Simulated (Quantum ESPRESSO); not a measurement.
# SrZrO3, cubic perovskite type, strained in the (001) plane: a series in biaxial strain in the plane, part 4 of 7

Aim: how the results for SrZrO3, cubic perovskite type, strained in the (001) plane change with biaxial strain in the plane.

Quantum ESPRESSO 7.5; plane-wave DFT, PBE, GBRV ultrasoft pseudopotentials.

So far. Step 2 (Variable-cell relaxation of the reference):  The last row is no step: it is a fresh SCF in the final cell with a new plane-wave basis, +1 meV from the row before. Step 3 (Variable-cell relaxation, -4 %):  The last row is no step: it is a fresh SCF in the final cell with a new plane-wave basis, -2 meV from the row before.

The structure was built from a prototype and need not be the compound's stable phase.

## 5. Complex bands with pwcond.x, -4 %

Level of this step: complex band structure by pwcond; plane-wave DFT, PBE, GBRV ultrasoft pseudopotentials (Quantum ESPRESSO).

pwcond with ikind = 0 solves for the decaying states at each energy.

Contents of m0.cbs.in:

```
&inputcond
  outdir = './out'
  prefixl = 'm0.scf'
  band_file = 'm0.cbs'
  ikind = 0
  ewind = 4.0
  epsproj = 1e-05
  nz1 = 7
  energy0 = 5.55
  denergy = -0.15
/
3
  0.00000000 0.00000000 1.00000000
  0.50000000 0.00000000 1.00000000
  0.50000000 0.50000000 1.00000000
45
```

Started as:

```bash
$ OMP_NUM_THREADS=1 mpirun -n 4 pwcond.x -in m0.cbs.in > m0.cbs.out
```

The program printed:

```text
[banner, memory and clock lines left out]
Program PWCOND v.7.5 starts

          URL

     ./out/m0.scf.save/

     IMPORTANT: XC functional enforced from input :
     Exchange-correlation= PBE
                           (   1   4   3   4   0   0   0)
     Any further DFT definition will be discarded
     Please, verify this is what you really want

     Check: negative core charge=   -0.000003

     negative rho (up, down):  1.305E-01 0.000E+00
     Reading collected, re-writing distributed wavefunctions

===== INPUT FILE containing the left lead =====

     GEOMETRY:

     lattice parameter (alat)  =       7.5676  a.u.
     the volume                =     461.0716 (a.u.)^3
     the cross section         =      57.2686 (a.u.)^2
     l of the unit cell        =       1.0639 (alat)
     number of atoms/cell      =            5
     number of atomic types    =            3

     crystal axes: (cart. coord. in units of alat)
               a(1) = (  1.0000  0.0000  0.0000 )
               a(2) = (  0.0000  1.0000  0.0000 )
               a(3) = (  0.0000  0.0000  1.0639 )

   Cartesian axes

     site n.     atom                  positions (alat units)
          1        Sr     tau(  1)=(  0.0000  0.0000  1.0639  )
          2        O      tau(  2)=(  0.5000  0.5000  1.0639  )
          3        Zr     tau(  3)=(  0.5000  0.5000  0.5319  )
          4        O      tau(  4)=(  0.5000  0.0000  0.5319  )
          5        O      tau(  5)=(  0.0000  0.5000  0.5319  )

     nr1s                      =           32
     nr2s                      =           32
     nr3s                      =           36
     nr1sx                     =           32
     nr2sx                     =           32
     nr3sx                     =           36
     nr1                       =           36
     nr2                       =           36
     nr3                       =           40
     nr1x                      =           36
     nr2x                      =           36
     nr3x                      =           40

 _______________________________
  Radii of nonlocal spheres:

     type       ibeta     ang. mom.          radius (alat units)
       Sr         1         0                    0.2249
       Sr         2         0                    0.2249
       Sr         3         1                    0.2249
       Sr         4         1                    0.2249
       Sr         5         2                    0.2249
       Sr         6         2                    0.2249
       O          1         0                    0.1656
       O          2         0                    0.1656
       O          3         1                    0.1656
       O          4         1                    0.1656
       O          5         2                    0.1656
       Zr         1         0                    0.2949
       Zr         2         0                    0.2949
       Zr         3         1                    0.2949
       Zr         4         1                    0.2949
       Zr         5         2                    0.2949
       Zr         6         2                    0.2949
----- General information -----

----- Complex band structure calculation -----

     nrx                       =           32
     nry                       =           32
     nz1                       =            7

     energy0               =         5.5E+00
     denergy               =        -1.5E-01
     nenergy               =         45
     ecut2d                =         4.0E+01
     ewind                 =         4.0E+00
     epsproj               =         1.0E-05

     number of k_|| points=    3
                       cryst. coord.
        k(    1) = (   0.0000000   0.0000000), wk =   0.3333333
        k(    2) = (   0.5000000   0.0000000), wk =   0.3333333
        k(    3) = (   0.5000000   0.5000000), wk =   0.3333333
----- Information about left lead -----

     nocros                   =           31
     noins                    =           44
     norb                     =          106
     norbf                    =          106
     nrz                      =           36

      iorb      type   ibeta   ang. mom.   m       position (alat)
        1        1       1        0        1   taunew(   1)=(  0.0000  0.0000  0.0000)
        2        1       2        0        1   taunew(   2)=(  0.0000  0.0000  0.0000)
        3        1       3        1        1   taunew(   3)=(  0.0000  0.0000  0.0000)
        4        1       3        1        2   taunew(   4)=(  0.0000  0.0000  0.0000)
        5        1       3        1        3   taunew(   5)=(  0.0000  0.0000  0.0000)
        6        1       4        1        1   taunew(   6)=(  0.0000  0.0000  0.0000)
        7        1       4        1        2   taunew(   7)=(  0.0000  0.0000  0.0000)
        8        1       4        1        3   taunew(   8)=(  0.0000  0.0000  0.0000)
        9        1       5        2        1   taunew(   9)=(  0.0000  0.0000  0.0000)
       10        1       5        2        2   taunew(  10)=(  0.0000  0.0000  0.0000)
       11        1       5        2        3   taunew(  11)=(  0.0000  0.0000  0.0000)
       12        1       5        2        4   taunew(  12)=(  0.0000  0.0000  0.0000)
       13        1       5        2        5   taunew(  13)=(  0.0000  0.0000  0.0000)
       14        1       6        2        1   taunew(  14)=(  0.0000  0.0000  0.0000)
       15        1       6        2        2   taunew(  15)=(  0.0000  0.0000  0.0000)
       16        1       6        2        3   taunew(  16)=(  0.0000  0.0000  0.0000)
       17        1       6        2        4   taunew(  17)=(  0.0000  0.0000  0.0000)
       18        1       6        2        5   taunew(  18)=(  0.0000  0.0000  0.0000)
       19        2       1        0        1   taunew(  19)=(  0.5000  0.5000  0.0000)
       20        2       2        0        1   taunew(  20)=(  0.5000  0.5000  0.0000)
       21        2       3        1        1   taunew(  21)=(  0.5000  0.5000  0.0000)
       22        2       3        1        2   taunew(  22)=(  0.5000  0.5000  0.0000)
       23        2       3        1        3   taunew(  23)=(  0.5000  0.5000  0.0000)
       24        2       4        1        1   taunew(  24)=(  0.5000  0.5000  0.0000)
       25        2       4        1        2   taunew(  25)=(  0.5000  0.5000  0.0000)
       26        2       4        1        3   taunew(  26)=(  0.5000  0.5000  0.0000)
       27        2       5        2        1   taunew(  27)=(  0.5000  0.5000  0.0000)
       28        2       5        2        2   taunew(  28)=(  0.5000  0.5000  0.0000)
       29        2       5        2        3   taunew(  29)=(  0.5000  0.5000  0.0000)
[...]
42        3       5        2        3   taunew(  42)=(  0.5000  0.5000  0.5319)
       43        3       5        2        4   taunew(  43)=(  0.5000  0.5000  0.5319)
       44        3       5        2        5   taunew(  44)=(  0.5000  0.5000  0.5319)
       45        3       6        2        1   taunew(  45)=(  0.5000  0.5000  0.5319)
       46        3       6        2        2   taunew(  46)=(  0.5000  0.5000  0.5319)
       47        3       6        2        3   taunew(  47)=(  0.5000  0.5000  0.5319)
       48        3       6        2        4   taunew(  48)=(  0.5000  0.5000  0.5319)
       49        3       6        2        5   taunew(  49)=(  0.5000  0.5000  0.5319)
       50        2       1        0        1   taunew(  50)=(  0.5000  0.0000  0.5319)
       51        2       2        0        1   taunew(  51)=(  0.5000  0.0000  0.5319)
       52        2       3        1        1   taunew(  52)=(  0.5000  0.0000  0.5319)
       53        2       3        1        2   taunew(  53)=(  0.5000  0.0000  0.5319)
       54        2       3        1        3   taunew(  54)=(  0.5000  0.0000  0.5319)
       55        2       4        1        1   taunew(  55)=(  0.5000  0.0000  0.5319)
       56        2       4        1        2   taunew(  56)=(  0.5000  0.0000  0.5319)
       57        2       4        1        3   taunew(  57)=(  0.5000  0.0000  0.5319)
       58        2       5        2        1   taunew(  58)=(  0.5000  0.0000  0.5319)
       59        2       5        2        2   taunew(  59)=(  0.5000  0.0000  0.5319)
       60        2       5        2        3   taunew(  60)=(  0.5000  0.0000  0.5319)
       61        2       5        2        4   taunew(  61)=(  0.5000  0.0000  0.5319)
       62        2       5        2        5   taunew(  62)=(  0.5000  0.0000  0.5319)
       63        2       1        0        1   taunew(  63)=(  0.0000  0.5000  0.5319)
       64        2       2        0        1   taunew(  64)=(  0.0000  0.5000  0.5319)
       65        2       3        1        1   taunew(  65)=(  0.0000  0.5000  0.5319)
       66        2       3        1        2   taunew(  66)=(  0.0000  0.5000  0.5319)
       67        2       3        1        3   taunew(  67)=(  0.0000  0.5000  0.5319)
       68        2       4        1        1   taunew(  68)=(  0.0000  0.5000  0.5319)
       69        2       4        1        2   taunew(  69)=(  0.0000  0.5000  0.5319)
       70        2       4        1        3   taunew(  70)=(  0.0000  0.5000  0.5319)
       71        2       5        2        1   taunew(  71)=(  0.0000  0.5000  0.5319)
       72        2       5        2        2   taunew(  72)=(  0.0000  0.5000  0.5319)
       73        2       5        2        3   taunew(  73)=(  0.0000  0.5000  0.5319)
       74        2       5        2        4   taunew(  74)=(  0.0000  0.5000  0.5319)
       75        2       5        2        5   taunew(  75)=(  0.0000  0.5000  0.5319)
       76        1       1        0        1   taunew(  76)=(  0.0000  0.0000  1.0639)
       77        1       2        0        1   taunew(  77)=(  0.0000  0.0000  1.0639)
       78        1       3        1        1   taunew(  78)=(  0.0000  0.0000  1.0639)
       79        1       3        1        2   taunew(  79)=(  0.0000  0.0000  1.0639)
       80        1       3        1        3   taunew(  80)=(  0.0000  0.0000  1.0639)
       81        1       4        1        1   taunew(  81)=(  0.0000  0.0000  1.0639)
       82        1       4        1        2   taunew(  82)=(  0.0000  0.0000  1.0639)
       83        1       4        1        3   taunew(  83)=(  0.0000  0.0000  1.0639)
       84        1       5        2        1   taunew(  84)=(  0.0000  0.0000  1.0639)
       85        1       5        2        2   taunew(  85)=(  0.0000  0.0000  1.0639)
       86        1       5        2        3   taunew(  86)=(  0.0000  0.0000  1.0639)
       87        1       5        2        4   taunew(  87)=(  0.0000  0.0000  1.0639)
       88        1       5        2        5   taunew(  88)=(  0.0000  0.0000  1.0639)
       89        1       6        2        1   taunew(  89)=(  0.0000  0.0000  1.0639)
       90        1       6        2        2   taunew(  90)=(  0.0000  0.0000  1.0639)
       91        1       6        2        3   taunew(  91)=(  0.0000  0.0000  1.0639)
       92        1       6        2        4   taunew(  92)=(  0.0000  0.0000  1.0639)
       93        1       6        2        5   taunew(  93)=(  0.0000  0.0000  1.0639)
       94        2       1        0        1   taunew(  94)=(  0.5000  0.5000  1.0639)
       95        2       2        0        1   taunew(  95)=(  0.5000  0.5000  1.0639)
       96        2       3        1        1   taunew(  96)=(  0.5000  0.5000  1.0639)
       97        2       3        1        2   taunew(  97)=(  0.5000  0.5000  1.0639)
       98        2       3        1        3   taunew(  98)=(  0.5000  0.5000  1.0639)
       99        2       4        1        1   taunew(  99)=(  0.5000  0.5000  1.0639)
      100        2       4        1        2   taunew( 100)=(  0.5000  0.5000  1.0639)
      101        2       4        1        3   taunew( 101)=(  0.5000  0.5000  1.0639)
      102        2       5        2        1   taunew( 102)=(  0.5000  0.5000  1.0639)
      103        2       5        2        2   taunew( 103)=(  0.5000  0.5000  1.0639)
      104        2       5        2        3   taunew( 104)=(  0.5000  0.5000  1.0639)
      105        2       5        2        4   taunew( 105)=(  0.5000  0.5000  1.0639)
      106        2       5        2        5   taunew( 106)=(  0.5000  0.5000  1.0639)
 ngper, shell number =          185          28
 ngper, n2d =          185         134
---  E-Ef =    5.5500000  k =    0.0000000   0.0000000
---  ie =          1  ik =          1
 Nchannels of the left tip =            5
 Right moving states:
   k1(2pi/a)   k2(2pi/a)   E-Ef (eV)
   0.1523493   0.0000000   5.5500000
   0.2284237   0.0000000   5.5500000
   0.2710723   0.0000000   5.5500000
   0.4511900  -0.0000000   5.5500000
   0.4511900  -0.0000000   5.5500000
 Left moving states:
   k1(2pi/a)   k2(2pi/a)   E-Ef (eV)
  -0.1523493   0.0000000   5.5500000
  -0.2284237   0.0000000   5.5500000
  -0.2710723   0.0000000   5.5500000
  -0.4511900  -0.0000000   5.5500000
  -0.4511900  -0.0000000   5.5500000

---  E-Ef =    5.4000000  k =    0.0000000   0.0000000
---  ie =          2  ik =          1
 Nchannels of the left tip =            5
 Right moving states:
   k1(2pi/a)   k2(2pi/a)   E-Ef (eV)
   0.1135493   0.0000000   5.4000000
   0.1948492   0.0000000   5.4000000
   0.2374004   0.0000000   5.4000000
   0.4104783  -0.0000000   5.4000000
   0.4104783  -0.0000000   5.4000000
 Left moving states:
   k1(2pi/a)   k2(2pi/a)   E-Ef (eV)
  -0.1135493   0.0000000   5.4000000
  -0.1948491   0.0000000   5.4000000
  -0.2374004   0.0000000   5.4000000
  -0.4104783  -0.0000000   5.4000000
  -0.4104783  -0.0000000   5.4000000
[... further energies and points left out ...]
---  E-Ef =   -0.9000000  k =    0.5000000   0.5000000
---  ie =         44  ik =          3
 Nchannels of the left tip =            2
 Right moving states:
   k1(2pi/a)   k2(2pi/a)   E-Ef (eV)
   0.1981886  -0.0000000  -0.9000000
   0.1981886  -0.0000000  -0.9000000
 Left moving states:
   k1(2pi/a)   k2(2pi/a)   E-Ef (eV)
  -0.1981886  -0.0000000  -0.9000000
  -0.1981886  -0.0000000  -0.9000000

---  E-Ef =   -1.0500000  k =    0.5000000   0.5000000
---  ie =         45  ik =          3
 Nchannels of the left tip =            3
 Right moving states:
   k1(2pi/a)   k2(2pi/a)   E-Ef (eV)
  -0.0668969   0.0000000  -1.0500000
   0.1566740  -0.0000000  -1.0500000
   0.1566740  -0.0000000  -1.0500000
 Left moving states:
   k1(2pi/a)   k2(2pi/a)   E-Ef (eV)
   0.0668969   0.0000000  -1.0500000
  -0.1566740  -0.0000000  -1.0500000
  -0.1566740  -0.0000000  -1.0500000

Note: The following floating-point exceptions are signalling: IEEE_UNDERFLOW_FLAG
Note: The following floating-point exceptions are signalling: IEEE_UNDERFLOW_FLAG
Note: The following floating-point exceptions are signalling: IEEE_UNDERFLOW_FLAG
Note: The following floating-point exceptions are signalling: IEEE_UNDERFLOW_FLAG
```

The job ended after 2.3 min (4 MPI ranks of Arm Neoverse V1, shared host; peak memory 0.29 GiB; 9.2 min of CPU time).

K across = (0, 0) in the cell's reciprocal vectors; values within 0.0025 1/Å of each other count once, columns are sorted by size at each energy, a dash where no further value was kept. Table of Im kz of the slowest decaying states by energy, zero at the highest filled level of the SCF mesh:

| energy (eV) | decay 1 (Å⁻¹) | decay 2 (Å⁻¹) | decay 3 (Å⁻¹) |
| --- | --- | --- | --- |
| -1.05 | 0.052 | 0.264 | 0.431 |
| -0.75 | 0.262 | 0.365 | 0.464 |
| -0.45 | 0.381 | 0.422 | 0.488 |
| -0.15 | 0.13 | 0.191 | 0.459 |
| 0.00 | 0.158 | 0.283 | 0.472 |
| 0.15 | 0.179 | 0.316 | 0.483 |
| 0.45 | 0.213 | 0.346 | 0.499 |
| 0.90 | 0.247 | 0.359 | 0.511 |
| 1.20 | 0.263 | 0.356 | 0.513 |
| 1.50 | 0.275 | 0.346 | 0.51 |
| 1.80 | 0.284 | 0.33 | 0.504 |
| 2.10 | 0.289 | 0.307 | 0.494 |
| 2.40 | 0.275 | 0.291 | 0.48 |
| 2.70 | 0.233 | 0.29 | 0.462 |
| 3.00 | 0.171 | 0.285 | 0.44 |
| 3.30 | 0.029 | 0.276 | 0.41 |
| 3.60 | 0.26 | 0.378 | 0.432 |
| 4.05 | 0.221 | 0.229 | 0.309 |
| 4.35 | 0.175 | 0.242 | 0.366 |
| 4.65 | 0.09 | 0.128 | 0.311 |
| 4.95 | 0.22 | 0.375 | 0.464 |
| 5.25 | 0.355 | 0.476 | 0.713 |
| 5.55 | 0.336 | 0.474 | 0.697 |

K across = (1/2, 0) in the cell's reciprocal vectors; values within 0.0025 1/Å of each other count once, columns are sorted by size at each energy, a dash where no further value was kept. Im kz of the slowest decaying states against energy, zero at the highest filled level of the SCF mesh:

| energy (eV) | decay 1 (Å⁻¹) | decay 2 (Å⁻¹) | decay 3 (Å⁻¹) |
| --- | --- | --- | --- |
| -1.05 | 0.456 | 0.555 | 0.615 |
| -0.90 | 0.496 | 0.634 | 0.655 |
| -0.75 | 0.53 | 0.647 | 0.687 |
| -0.45 | 0.096 | 0.585 | 0.669 |
| -0.30 | 0.123 | 0.138 | 0.607 |
| -0.15 | 0.168 | 0.174 | 0.266 |
| 0.00 | 0.191 | 0.266 | 0.321 |
| 0.15 | 0.211 | 0.338 | 0.353 |
| 0.45 | 0.241 | 0.387 | 0.469 |
| 0.60 | 0.254 | 0.396 | 0.549 |
| 0.75 | 0.265 | 0.402 | 0.644 |
| 0.90 | 0.275 | 0.405 | 0.65 |
| 1.05 | 0.283 | 0.407 | 0.654 |
| 1.20 | 0.291 | 0.407 | 0.657 |
| 1.50 | 0.304 | 0.401 | 0.659 |
| 1.65 | 0.31 | 0.397 | 0.659 |
| 1.80 | 0.315 | 0.391 | 0.658 |
| 1.95 | 0.319 | 0.383 | 0.656 |
| 2.10 | 0.323 | 0.374 | 0.654 |
| 2.40 | 0.329 | 0.353 | 0.647 |
| 2.55 | 0.332 | 0.339 | 0.643 |
| 2.70 | 0.324 | 0.333 | 0.638 |
| 2.85 | 0.307 | 0.335 | 0.632 |
| 3.00 | 0.287 | 0.336 | 0.625 |
| 3.30 | 0.237 | 0.337 | 0.611 |
| 3.45 | 0.205 | 0.337 | 0.603 |
| 3.60 | 0.163 | 0.336 | 0.593 |
| 3.75 | 0.1 | 0.335 | 0.584 |
| 3.90 | 0.334 | 0.573 | 0.633 |
| 4.05 | 0.332 | 0.562 | 0.624 |
| 4.35 | 0.327 | 0.536 | 0.605 |
| 4.50 | 0.324 | 0.521 | 0.595 |
| 4.65 | 0.321 | 0.505 | 0.585 |
| 4.80 | 0.317 | 0.488 | 0.574 |
| 4.95 | 0.313 | 0.469 | 0.562 |
| 5.25 | 0.302 | 0.424 | 0.538 |
| 5.40 | 0.296 | 0.398 | 0.525 |
| 5.55 | 0.289 | 0.367 | 0.513 |

K across = (1/2, 1/2) in the cell's reciprocal vectors; values within 0.0025 1/Å of each other count once, columns are sorted by size at each energy, a dash where no further value was kept. The Im kz of the slowest decaying states by energy, zero at the highest filled level of the SCF mesh:

| energy (eV) | decay 1 (Å⁻¹) | decay 2 (Å⁻¹) | decay 3 (Å⁻¹) |
| --- | --- | --- | --- |
| -1.05 | 0.649 | 1.08 | 1.12 |
| -0.90 | 0.032 | 0.656 | 1.07 |
| -0.75 | 0.105 | 0.662 | 1.01 |
| -0.45 | 0.172 | 0.672 | 0.871 |
| -0.30 | 0.195 | 0.677 | 0.76 |
| -0.15 | 0.214 | 0.569 | 0.681 |
| 0.00 | 0.169 | 0.231 | 0.685 |
| 0.15 | 0.235 | 0.245 | 0.611 |
| 0.45 | 0.27 | 0.32 | 0.693 |
| 0.60 | 0.28 | 0.351 | 0.695 |
| 0.75 | 0.289 | 0.377 | 0.697 |
| 0.90 | 0.298 | 0.4 | 0.698 |
| 1.05 | 0.306 | 0.419 | 0.699 |
| 1.20 | 0.313 | 0.436 | 0.7 |
| 1.50 | 0.324 | 0.464 | 0.7 |
| 1.65 | 0.329 | 0.475 | 0.7 |
| 1.80 | 0.334 | 0.484 | 0.699 |
| 1.95 | 0.338 | 0.492 | 0.699 |
| 2.10 | 0.342 | 0.499 | 0.697 |
| 2.40 | 0.347 | 0.508 | 0.694 |
| 2.55 | 0.35 | 0.511 | 0.692 |
| 2.70 | 0.351 | 0.513 | 0.689 |
| 2.85 | 0.353 | 0.514 | 0.687 |
| 3.00 | 0.354 | 0.513 | 0.684 |
| 3.30 | 0.355 | 0.509 | 0.676 |
| 3.45 | 0.355 | 0.505 | 0.672 |
| 3.60 | 0.354 | 0.5 | 0.668 |
| 3.75 | 0.354 | 0.494 | 0.663 |
| 3.90 | 0.352 | 0.487 | 0.658 |
| 4.05 | 0.351 | 0.479 | 0.652 |
| 4.35 | 0.346 | 0.459 | 0.64 |
| 4.50 | 0.343 | 0.447 | 0.634 |
| 4.65 | 0.34 | 0.433 | 0.627 |
| 4.80 | 0.336 | 0.417 | 0.619 |
| 4.95 | 0.332 | 0.4 | 0.611 |
| 5.25 | 0.321 | 0.357 | 0.594 |
| 5.40 | 0.315 | 0.331 | 0.584 |
| 5.55 | 0.299 | 0.307 | 0.561 |

(Continued in part 5 of 7.)

[Logs are printed without paths, hosts, clocks, repeated set-up lines and the standing remarks that a program may print on its own settings, such as how far it seeks lower states.]

[Hosts, paths, dates, database ids (printed as entryN), source tags and the programs' standing remarks are cut or masked in the printed files.]

[Maps of the electrostatic potential energy from the unnamed code leave out the sawtooth potential of an applied field or a dipole correction, so their vacuum need not be flat; planar profiles and work functions include it.]
